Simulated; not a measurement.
# Y/SnS2/Y: the effect of an inserted layer

Aim: how does a layer inserted at one face change the conductance of Y/SnS2/Y? Both electrodes are Y hcp(0001); the barrier is SnS2 1T layers (two layers in the relaxed core). In the first transport cell, after relaxation, the nearest pair of electrode and barrier is Y–S at 2.57 Å, along the normal, at the lower face and Y–S at 2.57 Å, along the normal, at the upper one. Added layers are forced onto the same net, whatever their own spacing. All share a net of side 3.68 Å, which strains the lower electrode by +0.5 % and the barrier by +0.0 %, against typed lattice constants near PBE's. The first steps treat the bulk electrodes alone.

Calculated with an electronic-structure code; PBE+D3(BJ) DFT, plane waves, PAW files, in the first sound run; inputs show where later runs differ.

## 1. The starting structure

It takes space group P6_3/mmc (No. 194, hexagonal). Conventional cell: a = 3.680 Å, b = 3.680 Å, c = 5.648 Å, α = 90.00°, β = 90.00°, γ = 120.00°. Y has 12 Y at 3.53 to 3.68 Å nearest.

Coordinates:

```
Y
1.0
     3.68000    0.00000    0.00000
    -1.84000    3.18697    0.00000
     0.00000    0.00000    5.64831
Y
2
Direct
  0.00000 0.00000 0.00000
  0.33333 0.66667 0.50000
```

## 2. Layer spacing of the electrode

The electrode is held to the junction's net and relaxed along the normal; its spacing is used for the ideal lead layers.

input.yaml

```yaml
crystal:
  lattice:
    - [3.68, 0.0, 0.0]
    - [-1.84, 3.1869734859, 0.0]
    - [0.0, 0.0, 5.6483114754]
  atoms:
    - { symbol: "Y", position: [0.0, 0.0, 0.0] }
    - { symbol: "Y", position: [0.3333333333, 0.6666666667, 0.5] }
kpoints:
  mp_grid: { grid: [12, 12, 6] }
scf:
  occupations: { method: fermi_dirac, width: 0.1 }
  max_iter: 150
hamiltonian:
  xc: pbe
  dispersion: d3bj
relax:
  f_tol: 0.01
  max_steps: 40
  cell: { fix: [a, b, angles] }
```

Run with:

```sh
dft run input.yaml --threads 4 --pin off --max-ram 10240MiB --backend cpu --events-out ev --progress --plain --runs-dir out
```

Numbers of over 12 decimals in the logs are rounded to 6 here.

Output:

```text
Engine: dft, aarch64-unknown-linux-gnu
Pseudopotentials: kind: paw
Pseudopotential: Y, paw, valence charge 11, recommended cutoff 420 eV (normal), Y.paw
Functional definition: PBE
  parameter kappa = 0.804
  parameter beta = 0.066725
  exchange = pbe_x(kappa = kappa, mu = beta*pi^2/3)
  correlation = pbe_c(beta = beta)
Crystal: 2 atoms, lattice volume = 66.244 Å³
Basis set: ecut = 420 eV, 1303 PW (Γ), exchange–correlation on 50×50×80 points (8 copies of the dense FFT grid, shifted against one another)
Bands: 15, of which v1, the nominal top of the filled ones, is band 11 counted from 1 (10 counted from 0)
Symmetry: 24 space group operations
Space group: P63/mmc (ITA 194), of the structure as read, at distance tolerance 4.0e-5 Å
k-points: 76 of 864
Non-local potential: Y, projectors of the file, l = 0: 3, l = 1: 2, l = 2: 2, l = 3: 1
PAW form: soft (Blöchl's): semilocal exchange-correlation on the pseudo side does not see the compensation charge
PAW one-centre angular grid: Y, 590 points (default); XC on 64 Gauss nodes
Initial density: superposition of atomic densities (neutral atoms: chi_scale 0, normalization atom), corrected by the library's trained network
Initial wavefunctions: pseudopotential atomic-orbital guess
Functional: x = pbe(κ = 0.804, μ = 0.219515), c = pbe(β = 0.066725)
SCF iter   1: F=—  HF=-7698.061242 eV  |F-HF|=—  |Δ(HF+E_count)|=         —  Δρ=1.60e-3  dr2=1.39e-3  ethr=1.77e-3  ⟨swp⟩=4.4  Hψ=4982  notcnv=0
preconditioner: auto → Kerker (q_TF=auto, 2.270 Å⁻¹)  [metal: Δε(μ)=0.016 eV  Ē_g=2.533 eV  σ=0.100 eV  W_gap=0.04  n_scr=22 (ndim 8)  ℏωp=11.2 eV  f_vac=0.000  D(μ)=3.66/eV (n_scr^D=34)]
SCF iter   2: F=—  HF=-7698.061686 eV  |F-HF|=—  |Δ(HF+E_count)|=   4.44e-4  Δρ=1.04e-3  dr2=5.67e-4  ethr=6.33e-6  ⟨swp⟩=2.1  Hψ=2541  notcnv=0
SCF iter   3: F=—  HF=-7698.062052 eV  |F-HF|=—  |Δ(HF+E_count)|=   3.66e-4  Δρ=2.37e-4  dr2=5.12e-5  ethr=2.58e-6  ⟨swp⟩=2.4  Hψ=1481  notcnv=0
SCF iter   4: F=—  HF=-7698.062037 eV  |F-HF|=—  |Δ(HF+E_count)|=   1.52e-5  Δρ=1.36e-4  dr2=8.35e-6  ethr=2.33e-7  ⟨swp⟩=2.5  Hψ=1736  notcnv=0
iter 5 did not close the SCF: its close was put off for the readings that it lacked (scf_convergence_deferred on its scf_iter line)
SCF iter   5: F=-7698.062037 eV  HF=-7698.062037 eV  |F-HF|=2.92e-8  |Δ(HF+E_count)|=   2.70e-7  Δρ=1.13e-5  dr2=4.22e-8  ethr=3.80e-8  ⟨swp⟩=2.0  Hψ=1830  notcnv=0
SCF iter   6: F=-7698.062037 eV  HF=-7698.062037 eV  |F-HF|=3.96e-9  |Δ(HF+E_count)|=   3.57e-8  Δρ=3.55e-6  dr2=6.45e-9  ethr=1.92e-10  ⟨swp⟩=1.8  Hψ=3889  notcnv=0
SCF 1 converged in 6 iterations: F = -7698.062037 eV  dr2 = 6.45e-9
  greatest PAW one-centre occupation: 0.994 electrons in one spin orbital (limit 2), on the Y atom at site 1 (counted from 0), in its partial waves of l = 0
relax step   1: F+E_penalty+E_count = -7698.06203729 eV  Δ(F+E_penalty+E_count) = +0.000e0 eV  max|allowed force component| = 7.864e-17 eV/Å  Δτ_max = 0.0000 Å  P = -1.874 GPa  Ω = 66.244 Å³  fix = [a, b, alpha, beta, gamma]  reactions: a -2.183, b -2.183 GPa  (6 SCF iters, dr2 threshold 1.00e-7 eV, accepted)
Crystal: 2 atoms, lattice volume = 65.335 Å³
Initial density: handed on by an earlier stage of this run
Initial wavefunctions: those handed on with the density
iter 1 solved again at ethr=2.57e-7 eV; its pass at ethr=3.10e-3 eV (dr2=5.66e-5 eV) is discarded
SCF iter   1: F=—  HF=-7698.066204 eV  |F-HF|=—  |Δ(HF+E_count)|=         —  Δρ=3.91e-4  dr2=5.35e-5  ethr=2.57e-7  ⟨swp⟩=2.9  Hψ=8422  notcnv=0
preconditioner: auto → Kerker (q_TF=auto, 2.276 Å⁻¹)  [metal: Δε(μ)=0.032 eV  Ē_g=2.560 eV  σ=0.100 eV  W_gap=0.08  n_scr=22 (ndim 8)  ℏωp=11.3 eV  f_vac=0.000  D(μ)=3.53/eV (n_scr^D=34)]
SCF iter   2: F=—  HF=-7698.066214 eV  |F-HF|=—  |Δ(HF+E_count)|=   1.04e-5  Δρ=2.35e-4  dr2=2.02e-5  ethr=2.43e-7  ⟨swp⟩=1.0  Hψ=1140  notcnv=0
SCF iter   3: F=—  HF=-7698.066221 eV  |F-HF|=—  |Δ(HF+E_count)|=   7.13e-6  Δρ=2.10e-5  dr2=2.39e-7  ethr=9.19e-8  ⟨swp⟩=2.4  Hψ=1652  notcnv=0
SCF iter   4: F=-7698.066221 eV  HF=-7698.066221 eV  |F-HF|=3.02e-10  |Δ(HF+E_count)|=   7.62e-8  Δρ=3.64e-6  dr2=9.08e-9  ethr=9.09e-10  ⟨swp⟩=4.0  Hψ=3659  notcnv=0
SCF 2 converged in 4 iterations: F = -7698.066221 eV  dr2 = 9.08e-9
relax step   2: F+E_penalty+E_count = -7698.06622148 eV  Δ(F+E_penalty+E_count) = -4.184e-3 eV  max|allowed force component| = 1.156e-17 eV/Å  Δτ_max = 0.0000 Å  P = -1.363 GPa  Ω = 65.335 Å³  energy of the carried Pulay correction = +2.128e-5 eV  fix = [a, b, alpha, beta, gamma]  reactions: a -1.944, b -1.944 GPa  (4 SCF iters, dr2 threshold 2.00e-7 eV, accepted)
Crystal: 2 atoms, lattice volume = 65.160 Å³
iter 1 solved again at ethr=6.09e-8 eV; its pass at ethr=3.10e-3 eV (dr2=1.34e-5 eV) is discarded
SCF iter   1: F=—  HF=-7698.066329 eV  |F-HF|=—  |Δ(HF+E_count)|=         —  Δρ=7.70e-5  dr2=2.08e-6  ethr=6.09e-8  ⟨swp⟩=3.4  Hψ=8085  notcnv=0
preconditioner: auto → Kerker (q_TF=auto, 2.277 Å⁻¹)  [metal: Δε(μ)=0.031 eV  Ē_g=2.564 eV  σ=0.100 eV  W_gap=0.08  n_scr=22 (ndim 8)  ℏωp=11.3 eV  f_vac=0.000  D(μ)=3.50/eV (n_scr^D=34)]
SCF iter   2: F=—  HF=-7698.066332 eV  |F-HF|=—  |Δ(HF+E_count)|=   2.95e-6  Δρ=4.62e-5  dr2=7.92e-7  ethr=9.46e-9  ⟨swp⟩=1.2  Hψ=1239  notcnv=0
SCF iter   3: F=-7698.066333 eV  HF=-7698.066333 eV  |F-HF|=2.02e-9  |Δ(HF+E_count)|=   3.08e-7  Δρ=4.53e-6  dr2=1.22e-8  ethr=4.67e-10  ⟨swp⟩=2.7  Hψ=4328  notcnv=0
SCF 3 converged in 3 iterations: F = -7698.066333 eV  dr2 = 1.22e-8
relax step   3: F+E_penalty+E_count = -7698.06633258 eV  Δ(F+E_penalty+E_count) = -1.111e-4 eV  max|allowed force component| = 4.857e-17 eV/Å  Δτ_max = 0.0000 Å  P = -1.261 GPa  Ω = 65.160 Å³  energy of the carried Pulay correction = +2.543e-5 eV  fix = [a, b, alpha, beta, gamma]  reactions: a -1.895, b -1.895 GPa  (3 SCF iters, dr2 threshold 1.03e-7 eV, accepted)
Initial wavefunctions: pseudopotential atomic-orbital guess (no wavefunctions were taken with the density)
iter 1 solved again at ethr=1.45e-7 eV; its pass at ethr=3.10e-3 eV (dr2=3.20e-5 eV) is discarded
SCF iter   1: F=—  HF=-7698.066305 eV  |F-HF|=—  |Δ(HF+E_count)|=         —  Δρ=8.27e-6  dr2=1.56e-8  ethr=1.45e-7  ⟨swp⟩=3.0  Hψ=8566  notcnv=0
eigensolver tolerance schedule: the retry pair's looser diagonalisation over-reported the residual by 2047.20 of it (diagonalisation noise at 0.11 of the residual, at the tolerance the schedule requests for it); recorded, not acted on — ethr = c·dr2/N_el stays at c = 1.0e-1
SCF iter   2: F=—  HF=-7698.066307 eV  |F-HF|=—  |Δ(HF+E_count)|=   1.95e-6  Δρ=4.62e-6  dr2=6.49e-9  ethr=7.09e-11  ⟨swp⟩=2.0  Hψ=2006  notcnv=0
SCF iter   3: F=—  HF=-7698.066307 eV  |F-HF|=—  |Δ(HF+E_count)|=   3.36e-9  Δρ=7.95e-7  dr2=2.15e-10  ethr=2.95e-11  ⟨swp⟩=3.0  Hψ=2033  notcnv=0
SCF iter   4: F=-7698.066307 eV  HF=-7698.066307 eV  |F-HF|=9.09e-13  |Δ(HF+E_count)|=  2.09e-11  Δρ=1.63e-7  dr2=1.43e-11  ethr=1.00e-12  ⟨swp⟩=3.5  Hψ=5170  notcnv=0
SCF 4 converged in 4 iterations: F = -7698.066307 eV  dr2 = 1.43e-11
relax step   4: F+E_penalty+E_count = -7698.06630662 eV  Δ(F+E_penalty+E_count) = +2.595e-5 eV  max|allowed force component| = 5.782e-17 eV/Å  Δτ_max = 0.0000 Å  P = -1.261 GPa  Ω = 65.160 Å³  fix = [a, b, alpha, beta, gamma]  reactions: a -1.895, b -1.895 GPa  stress off target by 7.22e-3 GPa on what of the cell is left free  SCF on the basis re-selected at this cell (its energy is not comparable with the rows above)  (4 SCF iters)
basis re-selected at this cell: Δ(F+E_penalty+E_count) = +2.595e-5 eV, ΔP = +0.000 GPa vs the last step (what re-selecting the basis moved, of the pressure what is left beyond the Pulay correction that the steps carried, after the strain that the cell walked since its last selection, with what the two solves' SCF thresholds leave and, on support functions, any second-order correction that the steps lacked; it is no m [...]
SCF converged after 4 iterations
Free energy (F): -7698.066307 eV
Harris-Foulkes:  -7698.066307 eV  (|F-HF|=9.09e-13)
Internal energy: -7697.952109 eV  (E = F + TS)
E sigma→0 (E₀):  -7698.009208 eV
Entropy (-TS):   -0.114197 eV (-57.099 meV/atom)
Fermi energy:    9.408657 eV
--- Per-component energies (eV) ---
  E_band       = -241.515833
  E_kinetic    = 609.257807
  E_local      = -1224.431784  (includes V_loc(G=0)·N_el)
  E_nonlocal   = 100.299295
  E_hartree    = 388.518792
  E_xc         = -345.884976
  E_vxc        = -397.091119  (∫ρ·V_xc dr)
  E_paw        = -5650.743799  (= ΣΔE_a)
  E_vpaw       = -106.587559  (= ΣTr[D̂ρ^β])
  E_aug_tail   = 0.000006  (compensation charges beyond the density's cutoff)
  E_ewald      = -1574.291560
  E_disp       = -0.675890  (pairwise vdW)
  E_smearing   = -0.114197  (= −TS)
  E_closure    = -0.000000  (closes the sum)
  Σ components = -7698.066307   (vs F -7698.066307, Δ=0.00e0)
--- Forces (eV/Å), atoms counted from 1 ---
  atom   1  Y      0.00000000    -0.00000000     0.00000000
  atom   2  Y      0.00000000     0.00000000    -0.00000000
  max |Σ_I F_I| component: 1.39e-17 eV/Å
--- Stress (GPa, compression-positive) ---
       -1.895235      -0.000000       0.000000
        0.000000      -1.895235      -0.000000
        0.000000      -0.000000       0.007221
  P = ⅓ Tr σ = -1.2611 GPa (-12.611 kbar)
--- Relaxed structure (3 steps of the walk, 3 accepted, 1 SCFs on fresh bases) ---
  F+E_penalty+E_count = -7698.06630662 eV   max|allowed force component| = 5.782e-17 eV/Å   (the final SCF, on the basis selected at the relaxed cell)
  cell:  # Å, volume = 65.1605 Å³
    - [3.680000, 0, 0]
    - [-1.840000, 3.186973, 0]
    - [0, 0, 5.555945]
  atoms:
    - { symbol: Y, position: [9.251858539620032e-18, -5.0885221963063406e-17, 0] }
    - { symbol: Y, position: [0.333333, 0.666667, 0.5] }
```

It took 2.6 s on 4 threads of Arm Neoverse V2, shared host; peak memory 0.38 GiB; 9.6 s of CPU time.

The steps of the relaxation:

| step | energy less that of the first step (eV) | largest force component (eV/Å) | pressure (GPa) | volume (Å³) |
| --- | --- | --- | --- | --- |
| 1 | 0.0000 | 0.0000 | -1.87 | 66.24 |
| 2 | -0.0042 | 0.0000 | -1.36 | 65.34 |
| 3 | -0.0043 | 0.0000 | -1.26 | 65.16 |
| 4* | -0.0043 | 0.0000 | -1.26 | 65.16 |

Relaxation steps marked * repeat the geometry before them on a plane-wave basis chosen anew for their cell, so energy and pressure can jump there.

The run keeps the 24 symmetry operations that it works with, so distortions that break them were not tested.

```csv
"conventional cell, symmetrised",before,after,change
a (Å),3.680,3.680,-0.0 %
b (Å),3.680,3.680,-0.0 %
c (Å),5.648,5.556,-1.6 %
volume (Å³/atom),33.12,32.58,-1.6 %
```

The relaxed structure:

```cif
data_structure
_symmetry_space_group_name_H-M 'P 1'
_symmetry_Int_Tables_number 1
_cell_length_a 3.6800
_cell_length_b 3.6800
_cell_length_c 5.5559
_cell_angle_alpha 90.000
_cell_angle_beta 90.000
_cell_angle_gamma 120.000
_cell_volume 65.16
loop_
_atom_site_label
_atom_site_type_symbol
_atom_site_fract_x
_atom_site_fract_y
_atom_site_fract_z
_atom_site_occupancy
Y1 Y 0.00000 0.00000 0.00000 1
Y2 Y 0.33333 0.66667 0.50000 1
```

This step gave:

| Item | Value |
| --- | --- |
| free energy | -7698.0663 eV |
| Fermi energy | 9.409 eV |
| pressure | -1.261 GPa |

The cell shrank by 1.6 % in volume.

(Part 1 of 6 ends here.)

[Logs are printed without paths, hosts, clocks, repeated set-up lines and the standing remarks that a program may print on its own settings, such as how far it seeks lower states.]

[Hosts, paths, dates, database ids (printed as entryN), source tags and the programs' standing remarks are cut or masked in the printed files.]
